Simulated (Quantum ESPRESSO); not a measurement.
# Ta(100) under a row of overlayers, part 3 of 8

Wanted: work-function changes of Ta(100) along a row of adsorbates.

Quantum ESPRESSO 7.5; plane-wave DFT, PBE, GBRV ultrasoft pseudopotentials.

So far. Step 4 (Ground state, clean face): Inside the slab this potential holds the local part of the pseudopotentials, which can be repulsive at the nuclei; only its value in the vacuum has a meaning of its own. Step 5 (Projections on atomic orbitals, clean face): The atomic orbitals miss 0.1 % of the occupied states; for empty states the projections can miss much more.

## Step 6: Relaxing the ions, F overlayer

System of this step: Ta(100), 5 layers, one monolayer of F on hollow sites. The cell holds 6 atoms: 5 Ta and 1 F. Its edges and angles: a = 3.310 Å, b = 3.310 Å, c = 25.620 Å, α = 90.0°, β = 90.0°, γ = 90.0°. It derives from Ta. Vacuum lies along c.

The input, F.relax.in:

```
&control
  prefix = 'F.relax'
  outdir = './out'
  pseudo_dir = './pseudo'
  nstep = 40
  forc_conv_thr = 0.001
  calculation = 'relax'
/
&system
  ibrav = 0
  nat = 6
  ntyp = 2
  ecutwfc = 40
  ecutrho = 200
  occupations = 'smearing'
  smearing = 'mv'
  degauss = 0.02
/
&electrons
  conv_thr = 1e-07
  mixing_beta = 0.4
  electron_maxstep = 120
  mixing_mode = 'local-TF'
/
&ions
/
ATOMIC_SPECIES
  Ta  180.9479  ta_pbe_v1.uspp.F.UPF
  F   18.9984  f_pbe_v1.4.uspp.F.UPF
CELL_PARAMETERS angstrom
  3.31000000000000 0.00000000000000 0.00000000000000
  0.00000000000000 3.31000000000000 0.00000000000000
  0.00000000000000 0.00000000000000 25.62000000000000
ATOMIC_POSITIONS crystal
  Ta  0.000000000000 0.000000000000 0.323965651835 0 0 0
  Ta  0.500000000000 0.500000000000 0.388563622170 0 0 0
  Ta  0.000000000000 0.000000000000 0.453161592506 0 0 0
  Ta  0.500000000000 0.500000000000 0.517759562842
  Ta  0.000000000000 0.000000000000 0.582357533177
  F   0.500000000000 0.500000000000 0.609957329476
K_POINTS automatic
  8 8 1 0 0 0
```

Command:

```console
$ OMP_NUM_THREADS=1 mpirun -n 4 pw.x -nk 4 -in F.relax.in > F.relax.out
```

What it wrote:

```text
[banner, memory and clock lines left out]
Program PWSCF v.7.5 starts
[...]
Message from routine setup:
[...]
number of electrons       =        72.00
     number of Kohn-Sham states=           43
     kinetic-energy cutoff     =      40.0000  Ry
     charge density cutoff     =     200.0000  Ry
[...]
number of k points=    15  Marzari-Vanderbilt smearing, width (Ry)=  0.0200
[...]
Dense  grid:    90381 G-vectors     FFT dimensions: (  30,  30, 225)
[...]
negative rho (up, down):  4.734E-01 0.000E+00
     Starting wfcs are   69 randomized atomic wfcs
[...]
negative rho (up, down):  4.765E-01 0.000E+00
[...]
estimated scf accuracy    <       5.53147095 Ry
[...]
negative rho (up, down):  4.860E-01 0.000E+00
[...]
estimated scf accuracy    <       2.83541638 Ry
[...]
negative rho (up, down):  4.834E-01 0.000E+00
[...]
estimated scf accuracy    <       2.79963339 Ry
[...]
negative rho (up, down):  4.860E-01 0.000E+00
[...]
estimated scf accuracy    <       0.29451624 Ry
[...]
negative rho (up, down):  4.919E-01 0.000E+00
[...]
estimated scf accuracy    <       1.36016030 Ry
[...]
negative rho (up, down):  4.898E-01 0.000E+00
[...]
estimated scf accuracy    <       0.39816532 Ry
[...]
negative rho (up, down):  4.914E-01 0.000E+00
[...]
estimated scf accuracy    <       0.12492675 Ry
[...]
negative rho (up, down):  4.899E-01 0.000E+00
[...]
estimated scf accuracy    <       0.05878157 Ry
[...]
negative rho (up, down):  4.894E-01 0.000E+00
[...]
estimated scf accuracy    <       0.01269499 Ry
[...]
negative rho (up, down):  4.897E-01 0.000E+00
[...]
estimated scf accuracy    <       0.01201113 Ry
[...]
negative rho (up, down):  4.972E-01 0.000E+00
[...]
estimated scf accuracy    <       0.01055606 Ry
[...]
negative rho (up, down):  4.980E-01 0.000E+00
[...]
estimated scf accuracy    <       0.00838549 Ry
[...]
negative rho (up, down):  4.902E-01 0.000E+00
[...]
estimated scf accuracy    <       0.00658830 Ry
[...]
negative rho (up, down):  5.024E-01 0.000E+00
[...]
estimated scf accuracy    <       0.01555359 Ry
[...]
negative rho (up, down):  4.967E-01 0.000E+00
[...]
estimated scf accuracy    <       0.00076758 Ry
[...]
negative rho (up, down):  4.954E-01 0.000E+00
[...]
estimated scf accuracy    <       0.00156400 Ry
[...]
negative rho (up, down):  4.926E-01 0.000E+00
[...]
estimated scf accuracy    <       0.00045740 Ry
[...]
negative rho (up, down):  4.923E-01 0.000E+00
[...]
estimated scf accuracy    <       0.00072562 Ry
[...]
negative rho (up, down):  4.918E-01 0.000E+00
[...]
estimated scf accuracy    <       0.00029122 Ry
[...]
negative rho (up, down):  4.916E-01 0.000E+00
[...]
estimated scf accuracy    <       0.00001017 Ry
[...]
negative rho (up, down):  4.914E-01 0.000E+00
[...]
estimated scf accuracy    <       0.00001199 Ry
[...]
negative rho (up, down):  4.912E-01 0.000E+00
[...]
estimated scf accuracy    <       0.00000949 Ry
[...]
negative rho (up, down):  4.911E-01 0.000E+00
[...]
estimated scf accuracy    <       0.00000502 Ry
[...]
negative rho (up, down):  4.911E-01 0.000E+00
[...]
estimated scf accuracy    <       0.00000016 Ry
[...]
negative rho (up, down):  4.912E-01 0.000E+00
[...]
estimated scf accuracy    <       0.00000049 Ry
[...]
negative rho (up, down):  4.912E-01 0.000E+00
[...]
the Fermi energy is     4.2474 ev
!    total energy              =    -757.79830646 Ry
     estimated scf accuracy    <       0.00000003 Ry
     smearing contrib. (-TS)   =      -0.00053610 Ry
     internal energy E=F+TS    =    -757.79777036 Ry
[...]
one-electron contribution =   -5857.86726392 Ry
     hartree contribution      =    2929.18219532 Ry
     xc contribution           =    -220.25041850 Ry
     ewald contribution        =    2391.13771673 Ry
     convergence has been achieved in  26 iterations
     negative rho (up, down):  4.912E-01 0.000E+00
[...]
Total force =     0.105890     Total SCF correction =     0.000538
[...]
negative rho (up, down):  4.875E-01 0.000E+00
[...]
negative rho (up, down):  4.878E-01 0.000E+00
[...]
estimated scf accuracy    <       0.00483549 Ry
[...]
negative rho (up, down):  4.881E-01 0.000E+00
[...]
estimated scf accuracy    <       0.00159522 Ry
[...]
negative rho (up, down):  4.882E-01 0.000E+00
[...]
estimated scf accuracy    <       0.00018064 Ry
[...]
negative rho (up, down):  4.883E-01 0.000E+00
[...]
estimated scf accuracy    <       0.00013604 Ry
[...]
negative rho (up, down):  4.883E-01 0.000E+00
[...]
estimated scf accuracy    <       0.00002502 Ry
[...]
negative rho (up, down):  4.883E-01 0.000E+00
[...]
estimated scf accuracy    <       0.00000863 Ry
[...]
negative rho (up, down):  4.883E-01 0.000E+00
[...]
estimated scf accuracy    <       0.00000114 Ry
[...]
negative rho (up, down):  4.883E-01 0.000E+00
[...]
estimated scf accuracy    <       0.00000328 Ry
[...]
negative rho (up, down):  4.883E-01 0.000E+00
[...]
estimated scf accuracy    <       0.00000134 Ry
[...]
negative rho (up, down):  4.883E-01 0.000E+00
[...]
estimated scf accuracy    <       0.00000024 Ry
[...]
negative rho (up, down):  4.883E-01 0.000E+00
[...]
the Fermi energy is     4.2167 ev
!    total energy              =    -757.80896193 Ry
     estimated scf accuracy    <       0.00000008 Ry
     smearing contrib. (-TS)   =      -0.00104534 Ry
     internal energy E=F+TS    =    -757.80791659 Ry
[...]
one-electron contribution =   -5864.98697507 Ry
     hartree contribution      =    2932.75690905 Ry
     xc contribution           =    -220.26377606 Ry
     ewald contribution        =    2394.68592549 Ry
     convergence has been achieved in  11 iterations
     negative rho (up, down):  4.883E-01 0.000E+00
[...]
Total force =     0.095146     Total SCF correction =     0.000739
[...]
WARNING: bfgs curvature condition failed, Theta= 0.890
[...]
negative rho (up, down):  4.874E-01 0.000E+00
[...]
negative rho (up, down):  4.876E-01 0.000E+00
[...]
estimated scf accuracy    <       0.00889905 Ry
[...]
negative rho (up, down):  4.880E-01 0.000E+00
[...]
estimated scf accuracy    <       0.00232179 Ry
[...]
negative rho (up, down):  4.881E-01 0.000E+00
[...]
estimated scf accuracy    <       0.00028127 Ry
[...]
negative rho (up, down):  4.911E-01 0.000E+00
[...]
estimated scf accuracy    <       0.00001037 Ry
[...]
negative rho (up, down):  4.907E-01 0.000E+00
[...]
estimated scf accuracy    <       0.00000358 Ry
[...]
negative rho (up, down):  4.906E-01 0.000E+00
[...]
estimated scf accuracy    <       0.00000133 Ry
[...]
negative rho (up, down):  4.905E-01 0.000E+00
[...]
estimated scf accuracy    <       0.00000053 Ry
[...]
negative rho (up, down):  4.905E-01 0.000E+00
[...]
estimated scf accuracy    <       0.00000009 Ry
[...]
negative rho (up, down):  4.905E-01 0.000E+00
[...]
the Fermi energy is     3.7153 ev
!    total energy              =    -757.83708464 Ry
     estimated scf accuracy    <       0.00000002 Ry
     smearing contrib. (-TS)   =      -0.00075269 Ry
     internal energy E=F+TS    =    -757.83633195 Ry
[...]
one-electron contribution =   -5893.28508923 Ry
     hartree contribution      =    2946.41216965 Ry
     xc contribution           =    -220.34143465 Ry
     ewald contribution        =    2409.37802228 Ry
     convergence has been achieved in  14 iterations
     negative rho (up, down):  4.905E-01 0.000E+00
[...]
Total force =     0.026510     Total SCF correction =     0.000146
[...]
negative rho (up, down):  4.914E-01 0.000E+00
[...]
negative rho (up, down):  4.912E-01 0.000E+00
[...]
estimated scf accuracy    <       0.00289859 Ry
[...]
negative rho (up, down):  4.911E-01 0.000E+00
[...]
estimated scf accuracy    <       0.00041126 Ry
[...]
negative rho (up, down):  4.910E-01 0.000E+00
[...]
estimated scf accuracy    <       0.00002486 Ry
[...]
negative rho (up, down):  4.910E-01 0.000E+00
[...]
estimated scf accuracy    <       0.00001622 Ry
[...]
negative rho (up, down):  4.909E-01 0.000E+00
[...]
estimated scf accuracy    <       0.00000846 Ry
[...]
negative rho (up, down):  4.909E-01 0.000E+00
[...]
estimated scf accuracy    <       0.00000350 Ry
[...]
negative rho (up, down):  4.909E-01 0.000E+00
[...]
estimated scf accuracy    <       0.00000129 Ry
[...]
negative rho (up, down):  4.909E-01 0.000E+00
[...]
estimated scf accuracy    <       0.00000028 Ry
[...]
negative rho (up, down):  4.910E-01 0.000E+00
[...]
estimated scf accuracy    <       0.00000018 Ry
[...]
negative rho (up, down):  4.910E-01 0.000E+00
[...]
estimated scf accuracy    <       0.00000010 Ry
[...]
negative rho (up, down):  4.910E-01 0.000E+00
[...]
estimated scf accuracy    <       0.00000005 Ry
[...]
negative rho (up, down):  4.910E-01 0.000E+00
[...]
estimated scf accuracy    <       0.00000002 Ry
[...]
negative rho (up, down):  4.910E-01 0.000E+00
[...]
the Fermi energy is     3.7420 ev
!    total energy              =    -757.83763628 Ry
     estimated scf accuracy    <          7.1E-09 Ry
     smearing contrib. (-TS)   =      -0.00083977 Ry
     internal energy E=F+TS    =    -757.83679651 Ry
[...]
one-electron contribution =   -5888.59311977 Ry
     hartree contribution      =    2944.09891572 Ry
     xc contribution           =    -220.33085308 Ry
     ewald contribution        =    2406.98826062 Ry
     convergence has been achieved in  13 iterations
     negative rho (up, down):  4.910E-01 0.000E+00
[...]
Total force =     0.017689     Total SCF correction =     0.000112
[...]
negative rho (up, down):  4.932E-01 0.000E+00
[...]
negative rho (up, down):  4.931E-01 0.000E+00
[...]
estimated scf accuracy    <       0.00244693 Ry
[...]
negative rho (up, down):  4.931E-01 0.000E+00
[...]
estimated scf accuracy    <       0.00025872 Ry
[...]
negative rho (up, down):  4.931E-01 0.000E+00
[...]
estimated scf accuracy    <       0.00004178 Ry
[...]
negative rho (up, down):  4.931E-01 0.000E+00
[...]
estimated scf accuracy    <       0.00001192 Ry
[...]
negative rho (up, down):  4.931E-01 0.000E+00
[...]
estimated scf accuracy    <       0.00000306 Ry
[...]
negative rho (up, down):  4.931E-01 0.000E+00
[...]
estimated scf accuracy    <       0.00000079 Ry
[...]
negative rho (up, down):  4.931E-01 0.000E+00
[...]
estimated scf accuracy    <       0.00000043 Ry
[...]
negative rho (up, down):  4.931E-01 0.000E+00
[...]
estimated scf accuracy    <       0.00000012 Ry
[...]
negative rho (up, down):  4.931E-01 0.000E+00
[...]
estimated scf accuracy    <       0.00000007 Ry
[...]
negative rho (up, down):  4.930E-01 0.000E+00
[...]
estimated scf accuracy    <       0.00000004 Ry
[...]
negative rho (up, down):  4.930E-01 0.000E+00
[...]
estimated scf accuracy    <       0.00000003 Ry
[...]
negative rho (up, down):  4.930E-01 0.000E+00
[...]
estimated scf accuracy    <       0.00000520 Ry
[...]
negative rho (up, down):  4.932E-01 0.000E+00
[...]
estimated scf accuracy    <       0.00000217 Ry
[...]
negative rho (up, down):  4.931E-01 0.000E+00
[...]
estimated scf accuracy    <       0.00000083 Ry
[...]
negative rho (up, down):  4.931E-01 0.000E+00
[...]
estimated scf accuracy    <       0.00000057 Ry
[...]
negative rho (up, down):  4.930E-01 0.000E+00
[...]
estimated scf accuracy    <       0.00000024 Ry
[...]
negative rho (up, down):  4.930E-01 0.000E+00
[...]
estimated scf accuracy    <       0.00000030 Ry
[...]
negative rho (up, down):  4.930E-01 0.000E+00
[...]
estimated scf accuracy    <       0.00000006 Ry
[...]
negative rho (up, down):  4.930E-01 0.000E+00
[...]
estimated scf accuracy    <       0.00000002 Ry
[...]
negative rho (up, down):  4.930E-01 0.000E+00
[...]
estimated scf accuracy    <          8.3E-09 Ry
[...]
negative rho (up, down):  4.930E-01 0.000E+00
[...]
the Fermi energy is     3.7050 ev
!    total energy              =    -757.83858927 Ry
     estimated scf accuracy    <          3.2E-09 Ry
     smearing contrib. (-TS)   =      -0.00117467 Ry
     internal energy E=F+TS    =    -757.83741460 Ry
[...]
one-electron contribution =   -5868.75828217 Ry
     hartree contribution      =    2934.09514017 Ry
     xc contribution           =    -220.30172229 Ry
     ewald contribution        =    2397.12744969 Ry
     convergence has been achieved in  15 iterations
     negative rho (up, down):  4.930E-01 0.000E+00
[...]
Total force =     0.010988     Total SCF correction =     0.000045
[...]
negative rho (up, down):  4.921E-01 0.000E+00
[...]
negative rho (up, down):  4.920E-01 0.000E+00
[...]
estimated scf accuracy    <       0.00047663 Ry
[...]
negative rho (up, down):  4.920E-01 0.000E+00
[...]
estimated scf accuracy    <       0.00015868 Ry
[...]
negative rho (up, down):  4.921E-01 0.000E+00
[...]
estimated scf accuracy    <       0.00004197 Ry
[...]
negative rho (up, down):  4.922E-01 0.000E+00
[...]
estimated scf accuracy    <       0.00001466 Ry
[...]
negative rho (up, down):  4.922E-01 0.000E+00
[...]
estimated scf accuracy    <       0.00000312 Ry
[...]
negative rho (up, down):  4.922E-01 0.000E+00
[...]
estimated scf accuracy    <       0.00000120 Ry
[...]
negative rho (up, down):  4.921E-01 0.000E+00
[...]
estimated scf accuracy    <       0.00000055 Ry
[...]
negative rho (up, down):  4.921E-01 0.000E+00
[...]
estimated scf accuracy    <       0.00000031 Ry
[...]
negative rho (up, down):  4.920E-01 0.000E+00
[...]
estimated scf accuracy    <       0.00000015 Ry
[...]
negative rho (up, down):  4.920E-01 0.000E+00
[...]
estimated scf accuracy    <       0.00000007 Ry
[...]
negative rho (up, down):  4.920E-01 0.000E+00
[...]
estimated scf accuracy    <       0.00000002 Ry
[...]
negative rho (up, down):  4.920E-01 0.000E+00
[...]
estimated scf accuracy    <          9.5E-09 Ry
[...]
negative rho (up, down):  4.920E-01 0.000E+00
[...]
```

The job ended after 9.5 min (4 MPI ranks of Intel Xeon Platinum 8559C (Emerald Rapids), shared host; peak memory 1.1 GiB).

Relaxation path:

```csv
step,energy less that of the first step (eV),largest force (eV/Å)
1,0.0000,1.9972
2,-0.1450,1.7806
3,-0.2854,1.4684
4,-0.4456,0.9938
5,-0.5276,0.5043
6,-0.5351,0.2802
7,-0.5434,0.2429
8,-0.5481,0.2178
9,-0.5510,0.2843
10,-0.5545,0.2984
11,-0.5596,0.2548
12,-0.5642,0.1229
13,-0.5651,0.0472
14,-0.5654,0.0063
```

The atoms that moved most (Å):

```csv
atom,dx,dy,dz,length
F6,0.000,0.000,0.414,0.414
Ta5,0.000,0.000,-0.138,0.138
```

The relaxation lowers the energy by 94 meV an atom. On the free atoms the largest force ends at 0.006 eV/Å.

Numbers from this step:

| Item | Value |
| --- | --- |
| free energy | -10310.9366 eV |
| Fermi energy | 3.622 eV |

(Part 3 of 8 ends here.)

[Logs are printed without paths, hosts, clocks, repeated set-up lines and the standing remarks that a program may print on its own settings, such as how far it seeks lower states.]

[Hosts, paths, dates, database ids (printed as entryN), source tags and the programs' standing remarks are cut or masked in the printed files.]

[Maps of the electrostatic potential energy from the unnamed code leave out the sawtooth potential of an applied field or a dipole correction, so their vacuum need not be flat; planar profiles and work functions include it.]
